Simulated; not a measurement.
# InAs (model cell, started as layered BN type): following an unstable mode, part 2 of 3

Aim: this structure of InAs (model cell, started as layered BN type) is to be tested for unstable modes, and one is followed downhill.

DFT r2SCAN, scalar-relativistic, plane waves, PAW; PAW set soft_1.

So far. Step 4 (The mode frozen in, largest atomic shift 0.14 Å): The run ends at a pressure of 0.98 GPa, with forces up to 0.20 eV/Å. Step 5 (Energy along the mode, all amplitudes (two of the runs …): The lowest of the steps tried is at 0.14 Å, 17.8 meV/atom below the parent; the bottom of the well need not coincide with a step.

The structure was built from a prototype and need not be the compound's stable phase.

**6. Relaxing from the distorted cell**

Starting from the lowest point found, all atoms and the cell are let go, so that strain and other modes of the same symmetry can join in.

input.yaml

```yaml
crystal:
  lattice:
    - [-4.5991165228, 0.0, 0.0]
    - [0.0, 0.0, -6.0160170848]
    - [0.0, -7.9659034874, 0.0]
  atoms:
    - { symbol: In, position: [0.5, 0.7723652107, 0.1666666667] }
    - { symbol: In, position: [0.0, 0.7276347893, 0.6666666667] }
    - { symbol: In, position: [1.0, 0.2723652107, 0.3333333333] }
    - { symbol: In, position: [0.5, 0.2276347893, 0.8333333333] }
    - { symbol: As, position: [1.0, 0.7267287895, 0.3333333333] }
    - { symbol: As, position: [0.5, 0.7732712105, 0.8333333333] }
    - { symbol: As, position: [0.5, 0.2267287895, 0.1666666667] }
    - { symbol: As, position: [0.0, 0.2732712105, 0.6666666667] }
kpoints:
  mp_grid: { grid: [8, 6, 6] }
hamiltonian:
  xc: r2scan
  pseudopotentials: { kind: paw, paw: { folder: soft_1 } }
scf:
  occupations: { method: methfessel_paxton, width: 0.2 }
output:
  forces: true
  stress: true
  eigenvalues: true
relax:
  adjacent_minimum: "off"
  f_tol: 0.002
  max_steps: 120
  cell: { stress_tol: 0.03 }
```

Run with:

```console
> dft run input.yaml --threads 4 --pin off --max-ram 10240MiB --backend cpu --events-out ev --progress --plain --runs-dir out
```

Numbers of over 12 decimals in the logs are rounded to 6 here.

What it wrote:

```text
[...]
Crystal: 8 atoms, lattice volume = 220.404 Å³
Basis set: ecut = 500 eV, 5565 PW (Γ), exchange–correlation on 144×180×240 points (64 copies of the dense FFT grid, shifted against one another)
Bands: 68, of which v1, the nominal top of the filled ones, is band 56 counted from 1 (55 counted from 0)
Symmetry: 8 space group operations
[...]
k-points: 80 of 288
[...]
SCF iter   8: F=-41906.979963 eV  HF=-41906.979963 eV  |F-HF|=2.25e-8  |Δ(HF+E_count)|=   2.08e-7  S|Δr|=    0.00e0  Δρ=5.49e-6  dr2=7.60e-8  dr2_τ=3.62e-9  ethr=8.93e-11  ⟨swp⟩=8.1  Hψ=25695  notcnv=0
SCF 1 converged in 8 iterations: F = -41906.979963 eV  dr2 = 7.60e-8
[...]
relax step   1: F+E_penalty+E_count = -41906.97996316 eV  Δ(F+E_penalty+E_count) = +0.000e0 eV  max|allowed force component| = 1.799e-1 eV/Å  Δτ_max = 0.0000 Å  P = +0.983 GPa  Ω = 220.404 Å³  (8 SCF iters, dr2 threshold 1.00e-7 eV, accepted)
Crystal: 8 atoms, lattice volume = 228.616 Å³
Basis set: ecut = 500 eV, 5783 PW (Γ), exchange–correlation on 144×180×240 points (64 copies of the dense FFT grid, shifted against one another)
[...]
SCF iter   7: F=-41907.354439 eV  HF=-41907.354439 eV  |F-HF|=1.46e-7  |Δ(HF+E_count)|=   2.58e-6  S|Δr|=    0.00e0  Δρ=1.14e-5  dr2=1.88e-7  dr2_τ=1.13e-8  ethr=7.14e-10  ⟨swp⟩=5.4  Hψ=26640  notcnv=0
SCF 2 converged in 7 iterations: F = -41907.354439 eV  dr2 = 1.88e-7
[...]
relax step   2: F+E_penalty+E_count = -41907.35443923 eV  Δ(F+E_penalty+E_count) = -3.745e-1 eV  max|allowed force component| = 4.666e-1 eV/Å  Δτ_max = 0.0870 Å  P = -0.364 GPa  Ω = 228.616 Å³  energy of the carried Pulay correction = -5.776e-4 eV  (7 SCF iters, dr2 threshold 8.00e-7 eV, accepted)
Crystal: 8 atoms, lattice volume = 232.310 Å³
Basis set: ecut = 500 eV, 5901 PW (Γ), exchange–correlation on 144×180×240 points (64 copies of the dense FFT grid, shifted against one another)
[...]
SCF iter   8: F=-41907.907371 eV  HF=-41907.907371 eV  |F-HF|=4.31e-7  |Δ(HF+E_count)|=   2.39e-6  S|Δr|=    0.00e0  Δρ=1.58e-5  dr2=7.86e-7  dr2_τ=1.03e-8  ethr=7.14e-10  ⟨swp⟩=7.4  Hψ=25488  notcnv=0
[...]
SCF 3 converged in 8 iterations: F = -41907.907371 eV  dr2 = 7.86e-7
relax step   3: F+E_penalty+E_count = -41907.90737122 eV  Δ(F+E_penalty+E_count) = -5.529e-1 eV  max|allowed force component| = 1.958e-1 eV/Å  Δτ_max = 0.1248 Å  P = +0.305 GPa  Ω = 232.310 Å³  energy of the carried Pulay correction = -8.305e-4 eV  (8 SCF iters, dr2 threshold 8.00e-7 eV, accepted)
[... from here on, the SCF cycles and remarks between the steps are left out ...]
relax step   4: F+E_penalty+E_count = -41908.22275508 eV  Δ(F+E_penalty+E_count) = -3.154e-1 eV  max|allowed force component| = 1.992e-1 eV/Å  Δτ_max = 0.0978 Å  P = +0.680 GPa  Ω = 235.177 Å³  energy of the carried Pulay correction = -1.024e-3 eV  (8 SCF iters, dr2 threshold 8.00e-7 eV, accepted)
relax step   5: F+E_penalty+E_count = -41908.39647301 eV  Δ(F+E_penalty+E_count) = -1.737e-1 eV  max|allowed force component| = 8.276e-2 eV/Å  Δτ_max = 0.0479 Å  P = +0.387 GPa  Ω = 237.837 Å³  energy of the carried Pulay correction = -1.201e-3 eV  (8 SCF iters, dr2 threshold 8.00e-7 eV, accepted)
relax step   6: F+E_penalty+E_count = -41908.43294180 eV  Δ(F+E_penalty+E_count) = -3.647e-2 eV  max|allowed force component| = 8.439e-3 eV/Å  Δτ_max = 0.0585 Å  P = -0.015 GPa  Ω = 240.160 Å³  energy of the carried Pulay correction = -1.355e-3 eV  (7 SCF iters, dr2 threshold 8.00e-7 eV, accepted)
relax step   7: F+E_penalty+E_count = -41908.43305026 eV  Δ(F+E_penalty+E_count) = -1.085e-4 eV  max|allowed force component| = 1.126e-3 eV/Å  Δτ_max = 0.0058 Å  P = -0.003 GPa  Ω = 240.087 Å³  energy of the carried Pulay correction = -1.350e-3 eV  (7 SCF iters, dr2 threshold 4.45e-9 eV, accepted)
relax step   8: F+E_penalty+E_count = -41908.43305644 eV  Δ(F+E_penalty+E_count) = -6.182e-6 eV  max|allowed force component| = 2.425e-3 eV/Å  Δτ_max = 0.0030 Å  P = +0.008 GPa  Ω = 240.028 Å³  energy of the carried Pulay correction = -1.346e-3 eV  (8 SCF iters, accepted)
relax step   9: F+E_penalty+E_count = -41908.43306059 eV  Δ(F+E_penalty+E_count) = -4.149e-6 eV  max|allowed force component| = 1.065e-3 eV/Å  Δτ_max = 0.0037 Å  P = -0.004 GPa  Ω = 240.071 Å³  energy of the carried Pulay correction = -1.349e-3 eV  (7 SCF iters, dr2 threshold 3.67e-10 eV, accepted)
relax step  10: F+E_penalty+E_count = -41908.43306913 eV  Δ(F+E_penalty+E_count) = -8.546e-6 eV  max|allowed force component| = 8.382e-4 eV/Å  Δτ_max = 0.0023 Å  P = +0.001 GPa  Ω = 240.035 Å³  energy of the carried Pulay correction = -1.346e-3 eV  (8 SCF iters, accepted)
relax step  11: F+E_penalty+E_count = -41908.43307646 eV  Δ(F+E_penalty+E_count) = -7.322e-6 eV  max|allowed force component| = 1.336e-3 eV/Å  Δτ_max = 0.0048 Å  P = +0.003 GPa  Ω = 240.004 Å³  energy of the carried Pulay correction = -1.344e-3 eV  (9 SCF iters, accepted)
relax step  12: F+E_penalty+E_count = -41908.43957120 eV  Δ(F+E_penalty+E_count) = -6.495e-3 eV  max|allowed force component| = 1.368e-3 eV/Å  Δτ_max = 0.0000 Å  P = +0.035 GPa  Ω = 240.004 Å³  stress off target by 9.67e-2 GPa  SCF on the basis re-selected at this cell (its energy is not comparable with the rows above)  (9 SCF iters)
relax step  13: F+E_penalty+E_count = -41908.43986372 eV  Δ(F+E_penalty+E_count) = -2.925e-4 eV  max|allowed force component| = 1.676e-3 eV/Å  Δτ_max = 0.0465 Å  P = +0.002 GPa  Ω = 240.311 Å³  energy of the carried Pulay correction = -1.982e-5 eV  (7 SCF iters, dr2 threshold 2.34e-8 eV, accepted)
relax step  14: F+E_penalty+E_count = -41908.43987385 eV  Δ(F+E_penalty+E_count) = -1.013e-5 eV  max|allowed force component| = 5.223e-3 eV/Å  Δτ_max = 0.0153 Å  P = -0.012 GPa  Ω = 240.383 Å³  energy of the carried Pulay correction = -2.444e-5 eV  (8 SCF iters, dr2 threshold 4.74e-9 eV, accepted)
relax step  15: F+E_penalty+E_count = -41908.43963101 eV  Δ(F+E_penalty+E_count) = +2.428e-4 eV  max|allowed force component| = 8.841e-3 eV/Å  Δτ_max = 0.0226 Å  P = -0.025 GPa  Ω = 240.466 Å³  energy of the carried Pulay correction = -2.977e-5 eV  (9 SCF iters, dr2 threshold 1.71e-9 eV, rejected (line search))
relax step  16: F+E_penalty+E_count = -41908.43990674 eV  Δ(F+E_penalty+E_count) = -3.289e-5 eV  max|allowed force component| = 4.515e-3 eV/Å  Δτ_max = 0.0082 Å  P = +0.008 GPa  Ω = 240.295 Å³  energy of the carried Pulay correction = -1.880e-5 eV  (10 SCF iters, accepted)
relax step  17: F+E_penalty+E_count = -41908.43991114 eV  Δ(F+E_penalty+E_count) = -4.401e-6 eV  max|allowed force component| = 2.202e-3 eV/Å  Δτ_max = 0.0056 Å  P = -0.003 GPa  Ω = 240.339 Å³  energy of the carried Pulay correction = -2.164e-5 eV  (7 SCF iters, dr2 threshold 1.27e-9 eV, accepted)
relax step  18: F+E_penalty+E_count = -41908.43991303 eV  Δ(F+E_penalty+E_count) = -1.891e-6 eV  max|allowed force component| = 6.883e-4 eV/Å  Δτ_max = 0.0011 Å  P = +0.001 GPa  Ω = 240.332 Å³  energy of the carried Pulay correction = -2.118e-5 eV  (7 SCF iters, dr2 threshold 3.03e-10 eV, accepted)
[...]
SCF iter   6: F=-41908.439935 eV  HF=-41908.439935 eV  |F-HF|=1.46e-11  |Δ(HF+E_count)|=  2.91e-11  S|Δr|=    0.00e0  Δρ=5.75e-8  dr2=9.66e-12  dr2_τ=1.84e-13  ethr=1.00e-12  ⟨swp⟩=6.2  Hψ=22296  notcnv=0
SCF 19 converged in 6 iterations: F = -41908.439935 eV  dr2 = 9.66e-12
relax step  19: F+E_penalty+E_count = -41908.43993482 eV  Δ(F+E_penalty+E_count) = -2.179e-5 eV  max|allowed force component| = 6.904e-4 eV/Å  Δτ_max = 0.0000 Å  P = +0.001 GPa  Ω = 240.332 Å³  stress off target by 4.37e-3 GPa  SCF on the basis re-selected at this cell (its energy is not comparable with the rows above)  (6 SCF iters)
[...]
SCF converged after 6 iterations
[...]
Free energy (F): -41908.439935 eV
[...]
Internal energy: -41908.443225 eV  (E = F + TS)
E sigma→0 (E₀):  -41908.440757 eV
Entropy (-TS):   0.003290 eV (0.411 meV/atom)
Fermi energy:    6.420945 eV
Step filling:    the computed levels leave a gap of 0.2112 eV = 1.1 smearing widths at the electron count; against every level under it full and every level over it empty, smearing changes F+E_penalty+E_count by +1.345 meV and its σ→0 estimate by +0.522 meV
[...]
--- Forces (eV/Å), atoms counted from 1 ---
  atom   1  In     0.00000000    -0.00019088     0.00069035
  atom   2  In     0.00000000    -0.00019088    -0.00069035
  atom   3  In     0.00000000     0.00019088     0.00069035
  atom   4  In    -0.00000000     0.00019088    -0.00069035
  atom   5  As    -0.00000000     0.00005989    -0.00063238
  atom   6  As     0.00000000     0.00005989     0.00063238
  atom   7  As     0.00000000    -0.00005989    -0.00063238
  atom   8  As     0.00000000    -0.00005989     0.00063238
  max |Σ_I F_I| component: 2.19e-18 eV/Å
--- Stress (GPa, compression-positive) ---
        0.004372      -0.000000       0.000000
       -0.000000      -0.003862       0.000000
        0.000000       0.000000       0.002459
  P = ⅓ Tr σ = 0.0010 GPa (0.010 kbar)
--- Band table (eV; the first three rows and the last of 80) ---
  k-point 0: bands = [... 52 lower, 6.1717, 6.3173, 6.3888, 6.3888, 6.5999, 8.0385, 8.1383, 8.1404, ... 8 higher]
  k-point 1: bands = [... 52 lower, 5.4571, 5.8637, 6.2530, 6.2842, 7.4680, 8.1029, 8.1979, 8.2939, ... 8 higher]
  k-point 2: bands = [... 52 lower, 5.3411, 5.6107, 5.9903, 6.0730, 8.1398, 8.2439, 8.3738, 8.5699, ... 8 higher]
  k-point 79: bands = [... 52 lower, 5.0043, 5.0043, 5.0404, 5.0404, 7.6131, 7.6131, 8.9785, 8.9785, ... 8 higher]
--- Relaxed structure (17 steps of the walk, 16 accepted, 2 SCFs on fresh bases) ---
  F+E_penalty+E_count = -41908.43993482 eV   max|allowed force component| = 6.904e-4 eV/Å   (the final SCF, on the basis selected at the relaxed cell)
  cell:  # Å, volume = 240.3324 Å³
    - [-4.326547, 0, 0]
    - [0, 0, -7.452616]
    - [0, -7.453532, 0]
  atoms:
    - { symbol: In, position: [0.5, 0.822562, 0.177499] }
    - { symbol: In, position: [0, 0.677438, 0.677499] }
    - { symbol: In, position: [1.0, 0.322562, 0.322501] }
    - { symbol: In, position: [0.5, 0.177438, 0.822501] }
    - { symbol: As, position: [1.0, 0.681303, 0.318778] }
    - { symbol: As, position: [0.5, 0.818697, 0.818778] }
    - { symbol: As, position: [0.5, 0.181303, 0.181222] }
    - { symbol: As, position: [0, 0.318697, 0.681222] }
```

It took 8.1 min on 4 threads of Intel Xeon Platinum 8375C at 2.90GHz (Ice Lake), shared host; peak memory 2.2 GiB; 32 min of CPU time.

The steps of the relaxation:

```csv
step,energy less that of the first step (eV),largest force component (eV/Å),pressure (GPa),volume (Å³)
1,0.0000,0.1799,0.98,220.40
2,-0.3745,0.4666,-0.36,228.62
3,-0.9274,0.1958,0.31,232.31
4,-1.2428,0.1992,0.68,235.18
5,-1.4165,0.0828,0.39,237.84
6,-1.4530,0.0084,-0.01,240.16
7,-1.4531,0.0011,0.00,240.09
8,-1.4531,0.0024,0.01,240.03
9,-1.4531,0.0011,0.00,240.07
10,-1.4531,0.0008,0.00,240.04
11,-1.4531,0.0013,0.00,240.00
12*,-1.4596,0.0014,0.03,240.00
13,-1.4599,0.0017,0.00,240.31
14,-1.4599,0.0052,-0.01,240.38
15,-1.4597,0.0088,-0.03,240.47
16,-1.4599,0.0045,0.01,240.30
17,-1.4599,0.0022,0.00,240.34
18,-1.4600,0.0007,0.00,240.33
19*,-1.4600,0.0007,0.00,240.33
```

Relaxation steps marked * repeat the geometry before them on a plane-wave basis chosen anew for their cell, so energy and pressure can jump there. Relaxation step 15 was tried and not accepted.

The run keeps the 8 symmetry operations that it works with, so distortions that break them were not tested.

| cell as run | before | after | change |
| --- | --- | --- | --- |
| a (Å) | 4.599 | 4.327 | -5.9 % |
| b (Å) | 6.016 | 7.453 | +23.9 % |
| c (Å) | 7.966 | 7.454 | -6.4 % |
| volume (Å³/atom) | 27.55 | 30.04 | +9.0 % |

The atoms that moved most (Å, as changes of fractional coordinates times the final cell):

```csv
atom,dx,dy,dz,length
In4,0.000,0.081,0.374,0.383
In3,0.000,0.081,-0.374,0.383
In1,0.000,-0.081,-0.374,0.383
In2,0.000,-0.081,0.374,0.383
As7,0.000,-0.108,0.339,0.355
As6,0.000,0.108,-0.339,0.355
As5,0.000,0.108,0.339,0.355
As8,0.000,-0.108,-0.339,0.355
```

Numbers from this step:

```yaml
pressure: 9.90e-4 GPa
volume_per_atom: 30.04 Å³
gap_on_the_k_mesh: 0.2112 eV
```

The distorted start has space group Pnnm; the relaxation ends in P4_2/mnm.

**7. The new phase in its own primitive cell**

The relaxed structure is symmetrised, reduced to its primitive cell and relaxed tightly, as its phonons need.

input.yaml, the sections that differ from step 6:

```yaml
crystal:
  lattice:
    - [7.4530741003, 0.0, 0.0]
    - [0.0, 7.4530741003, 0.0]
    - [0.0, 0.0, 4.3265474935]
  atoms:
    - { symbol: In, position: [0.3225010113, 0.6774989887, 0.5] }
    - { symbol: In, position: [0.1774989887, 0.1774989887, 0.0] }
    - { symbol: In, position: [0.8225010113, 0.8225010113, 0.0] }
    - { symbol: In, position: [0.6774989887, 0.3225010113, 0.5] }
    - { symbol: As, position: [0.1812323918, 0.8187676082, 0.0] }
    - { symbol: As, position: [0.3187676082, 0.3187676082, 0.5] }
    - { symbol: As, position: [0.6812323918, 0.6812323918, 0.5] }
    - { symbol: As, position: [0.8187676082, 0.1812323918, 0.0] }
kpoints:
  mp_grid: { grid: [4, 4, 8] }
relax:
  adjacent_minimum: "off"
  f_tol: 0.001
  max_steps: 60
  cell: { stress_tol: 0.01 }
# hamiltonian, scf, output: as in step 6
```

What it wrote:

```text
[...]
Crystal: 8 atoms, lattice volume = 240.332 Å³
Basis set: ecut = 500 eV, 6111 PW (Γ), exchange–correlation on 240×240×128 points (64 copies of the dense FFT grid, shifted against one another)
Bands: 68, of which v1, the nominal top of the filled ones, is band 56 counted from 1 (55 counted from 0)
Symmetry: 16 space group operations
[...]
k-points: 30 of 128
[...]
- [0, 7.452606, 0]
    - [0, 0, 4.326263]
  atoms:
    - { symbol: In, position: [0.322541, 0.677459, 0.5] }
    - { symbol: In, position: [0.177459, 0.177459, 0] }
    - { symbol: In, position: [0.822541, 0.822541, 0] }
    - { symbol: In, position: [0.677459, 0.322541, 0.5] }
    - { symbol: As, position: [0.181268, 0.818732, 0] }
    - { symbol: As, position: [0.318732, 0.318732, 0.5] }
    - { symbol: As, position: [0.681268, 0.681268, 0.5] }
    - { symbol: As, position: [0.818732, 0.181268, 0] }
[key lines of the parts left out:]
SCF converged after 5 iterations
Free energy (F): -41908.437318 eV
Fermi energy:    6.444221 eV
P = ⅓ Tr σ = 0.0004 GPa (0.004 kbar)
```

Elapsed: 46 s, on 4 threads; peak memory 1.7 GiB.

Little changed from the start: no atom moved by 0.005 Å and no cell edge by 0.1 %.

Numbers from this step:

```yaml
pressure: 3.64e-4 GPa
gap_on_the_k_mesh: 0.2122 eV
direct_gap_on_mesh: 0.2122 eV
```

The largest force component left is 0.14 meV/Å and the pressure is 0.000 GPa, within the tolerances set. The cell now holds 30.04 Å³/atom.

(Continued in part 3 of 3.)

[Logs are printed without paths, hosts, clocks, repeated set-up lines and the standing remarks that a program may print on its own settings, such as how far it seeks lower states.]

[Hosts, paths, dates, database ids (printed as entryN), source tags and the programs' standing remarks are cut or masked in the printed files.]
